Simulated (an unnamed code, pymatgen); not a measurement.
# Sc3CrN: diffraction from a script

Aim: the powder lines of Sc3CrN, from the structure by a short script. A made-up structure: cell and coordinates come from a PBE relaxation of a made-up starting structure.

Library: pymatgen 2026.9.24; kinematic powder X-ray diffraction, neutral independent atoms without anomalous dispersion, Lorentz-polarisation factor of an unpolarised beam without monochromator. For the neutron runs: kinematic powder neutron diffraction, constant wavelength, bound coherent scattering lengths of natural elements, Lorentz factor 1/(sin² θ cos θ), nuclear scattering alone.

## Run 1: X-rays of λ = 1.2434 Å

File sample.cif:

```cif
data_sample
_cell_length_a 4.45103
_cell_length_b 4.45103
_cell_length_c 4.45103
_cell_angle_alpha 90.0000
_cell_angle_beta 90.0000
_cell_angle_gamma 90.0000
_space_group_name_H-M_alt 'Pm-3m'
_space_group_IT_number 221
loop_
_space_group_symop_operation_xyz
  'x,y,z'
  '-x,-y,-z'
  '-y,x,z'
  'y,-x,-z'
  '-x,-y,z'
  'x,y,-z'
  'y,-x,z'
  '-y,x,-z'
  'x,-y,-z'
  '-x,y,z'
  '-y,-x,-z'
  'y,x,z'
  '-x,y,-z'
  'x,-y,z'
  'y,x,-z'
  '-y,-x,z'
  'z,x,y'
  '-z,-x,-y'
  'z,-y,x'
  '-z,y,-x'
  'z,-x,-y'
  '-z,x,y'
  'z,y,-x'
  '-z,-y,x'
  '-z,x,-y'
  'z,-x,y'
  '-z,-y,-x'
  'z,y,x'
  '-z,-x,y'
  'z,x,-y'
  '-z,y,x'
  'z,-y,-x'
  'y,z,x'
  '-y,-z,-x'
  'x,z,-y'
  '-x,-z,y'
  '-y,z,-x'
  'y,-z,x'
  '-x,z,y'
  'x,-z,-y'
  '-y,-z,x'
  'y,z,-x'
  '-x,-z,-y'
  'x,z,y'
  'y,-z,-x'
  '-y,z,x'
  'x,-z,y'
  '-x,z,-y'
loop_
_atom_site_label
_atom_site_type_symbol
_atom_site_fract_x
_atom_site_fract_y
_atom_site_fract_z
_atom_site_occupancy
  Cr1 Cr 0.000000 0.000000 0.000000 1
  Sc1 Sc 0.500000 0.000000 0.500000 1
  N1 N 0.500000 0.500000 0.500000 1
```

Contents of run.py:

```python
from pymatgen.analysis.diffraction.xrd import XRDCalculator
from pymatgen.core import Structure

s = Structure.from_file("sample.cif")
print(s.composition.formula, "|", len(s), "sites | density %.3f g/cm^3" % s.density)
calc = XRDCalculator(wavelength=1.2434, debye_waller_factors={"Cr": 0.93, "Sc": 1.02, "N": 1.2})
pat = calc.get_pattern(s, two_theta_range=(0, 80))
rows = sorted(zip(pat.y, pat.x, pat.d_hkls, pat.hkls), key=lambda r: -r[0])[:25]
print("the strongest lines\n     I   2theta       d  hkl")
for i, tt, d, hkls in rows:
    print("%6.1f %8.3f %7.4f  " % (i, tt, d) + " ".join("(" + " ".join(map(str, h["hkl"])) + ")x%d" % h["multiplicity"] for h in hkls))
```

```console
$ python run.py
```

```text
Sc3 Cr1 N1 | 5 sites | density 3.783 g/cm^3
the strongest lines
     I   2theta       d  hkl
 100.0   28.000  2.5698  (1 1 1)x8
  62.7   32.443  2.2255  (2 0 0)x6
  34.7   46.540  1.5737  (2 2 0)x12
  28.4   55.194  1.3420  (3 1 1)x24
   9.7   57.874  1.2849  (2 2 2)x8
   8.6   77.313  0.9953  (4 2 0)x24
   7.9   75.010  1.0211  (3 3 1)x24
   4.9   22.785  3.1474  (1 1 0)x12
   3.7   67.932  1.1128  (4 0 0)x6
   1.4   40.014  1.8171  (2 1 1)x24
   0.4   16.058  4.4510  (1 0 0)x6
   0.4   52.424  1.4075  (3 1 0)x24
   0.4   63.016  1.1896  (3 2 1)x48
   0.2   72.682  1.0491  (3 3 0)x12 (4 1 1)x24
   0.0   36.399  1.9906  (2 1 0)x24
   0.0   49.546  1.4837  (3 0 0)x6 (2 2 1)x24
```

Run time: 1.6 s on 4 threads of Arm Neoverse V2 (shared host), peak memory 0.16 GiB.

16 lines are printed; the strongest is 111 at 28.00° (d = 2.570 Å).

## Run 2: neutrons of λ = 1.594 Å

File run.py:

```python
from pymatgen.analysis.diffraction.neutron import NDCalculator
from pymatgen.core import Structure

s = Structure.from_file("sample.cif")
print(s.composition.formula, "|", len(s), "sites | density %.3f g/cm^3" % s.density)
calc = NDCalculator(wavelength=1.594)
pat = calc.get_pattern(s, two_theta_range=(10, 90))
print("2theta      d       I   hkl x multiplicity")
for tt, d, i, hkls in zip(pat.x, pat.d_hkls, pat.y, pat.hkls):
    if i >= 1:
        print("%7.3f %7.4f %7.2f  " % (tt, d, i) + " ".join("(" + " ".join(map(str, h["hkl"])) + ")x%d" % h["multiplicity"] for h in hkls))
```

```console
$ python run.py
```

```text
Sc3 Cr1 N1 | 5 sites | density 3.783 g/cm^3
2theta      d       I   hkl x multiplicity
 20.630  4.4510   45.76  (1 0 0)x6
 36.135  2.5698   62.90  (1 1 1)x8
 41.969  2.2255   92.35  (2 0 0)x6
 47.205  1.9906   39.30  (2 1 0)x24
 60.856  1.5737  100.00  (2 2 0)x12
 64.984  1.4837   29.65  (3 0 0)x6 (2 2 1)x24
 72.865  1.3420   60.81  (3 1 1)x24
 76.673  1.2849   48.86  (2 2 2)x8
 80.423  1.2345   18.14  (3 2 0)x24
```

Time and hardware: 1.4 s on 4 threads of Arm Neoverse V2 (shared host), peak memory 0.16 GiB.

9 lines are printed; the strongest is 220 at 60.86° (d = 1.574 Å).

## Run 3: Cu Kα (mean) X-rays, λ = 1.54184 Å

run.py:

```python
from pymatgen.analysis.diffraction.xrd import XRDCalculator
from pymatgen.core import Structure

s = Structure.from_file("sample.cif")
print(s.composition.formula, "|", len(s), "sites | density %.3f g/cm^3" % s.density)
calc = XRDCalculator(wavelength="CuKa", debye_waller_factors={"Cr": 0.54, "Sc": 0.39, "N": 0.61})
pat = calc.get_pattern(s, two_theta_range=(5, 140))
from math import pi
print("  2theta        Q        d        I  hkl")
for tt, d, i, hkls in zip(pat.x, pat.d_hkls, pat.y, pat.hkls):
    if i >= 2:
        print(f"{tt:8.3f} {2 * pi / d:8.4f} {d:8.4f} {i:8.2f}  " + " ".join("(" + " ".join(map(str, h["hkl"])) + ")x%d" % h["multiplicity"] for h in hkls))
```

```console
$ python run.py
```

```text
Sc3 Cr1 N1 | 5 sites | density 3.783 g/cm^3
  2theta        Q        d        I  hkl
  28.357   1.9963   3.1474     4.79  (1 1 0)x12
  34.914   2.4450   2.5698   100.00  (1 1 1)x8
  40.535   2.8233   2.2255    62.74  (2 0 0)x6
  58.666   3.9927   1.5737    35.46  (2 2 0)x12
  70.121   4.6818   1.3420    30.29  (3 1 1)x24
  73.737   4.8900   1.2849    10.59  (2 2 2)x8
  87.705   5.6465   1.1128     4.68  (4 0 0)x6
  98.044   6.1531   1.0211    12.00  (3 3 1)x24
 101.533   6.3130   0.9953    14.03  (4 2 0)x24
 116.099   6.9155   0.9086    13.16  (4 2 2)x24
 128.310   7.3350   0.8566    15.75  (5 1 1)x24 (3 3 3)x8
```

Time and hardware: 1.5 s on 4 threads of Arm Neoverse V2, with other jobs on the host, peak memory 0.17 GiB.

11 lines are printed; the strongest is 111 at 34.91° (d = 2.570 Å).

## Run 4

File POSCAR:

```
sample
1.0
    4.4510348700     0.0000000000     0.0000000000
    0.0000000000     4.4510348700     0.0000000000
    0.0000000000     0.0000000000     4.4510348700
Cr Sc N
1 3 1
Direct
0.00000000 0.00000000 0.00000000
0.50000000 0.00000000 0.50000000
0.00000000 0.50000000 0.50000000
0.50000000 0.50000000 0.00000000
0.50000000 0.50000000 0.50000000
```

run.py:

```python
from pymatgen.analysis.diffraction.xrd import XRDCalculator
from pymatgen.core import Structure

s = Structure.from_file("POSCAR")
print(s.composition.formula, "|", len(s), "sites | density %.3f g/cm^3" % s.density)
calc = XRDCalculator(wavelength="CuKa1", debye_waller_factors={"Cr": 40.0, "Sc": 40.0, "N": 40.0})
pat = calc.get_pattern(s, two_theta_range=(10, 145))
print("two_theta,d_spacing,intensity,reflections")
for tt, d, i, hkls in zip(pat.x, pat.d_hkls, pat.y, pat.hkls):
    if i < 2:
        continue
    print(f"{tt:.3f},{d:.4f},{i:.2f}," + " ".join("(" + " ".join(map(str, h["hkl"])) + ")x%d" % h["multiplicity"] for h in hkls))
```

```console
$ python run.py
```

```text
Sc3 Cr1 N1 | 5 sites | density 3.783 g/cm^3
two_theta,d_spacing,intensity,reflections
19.931,4.4510,3.37,(1 0 0)x6
28.333,3.1474,13.30,(1 1 0)x12
34.884,2.5698,100.00,(1 1 1)x8
40.499,2.2255,23.17,(2 0 0)x6
```

Time and hardware: 1.7 s on 4 threads of Arm Neoverse V2 (shared host), peak memory 0.17 GiB.

What went wrong?

The fault: Debye-Waller factor far too large. B = 40 Å² means r.m.s. displacements of 0.71 Å, past melting; high-angle lines vanish. This output isn't the pattern of the compound under the conditions meant.

**Reading.** The cell of run 1 is cubic, Pm-3m. In the true structure no condition holds for general hkl: the lattice is primitive. The space group sets no further condition on zones or rows. Absences alone leave P23, Pm-3, P432, P-43m and Pm-3m; intensities must choose among them.

[Logs are printed without paths, hosts, clocks, repeated set-up lines and the standing remarks that a program may print on its own settings, such as how far it seeks lower states.]

[A formula made up here can match a known compound.]
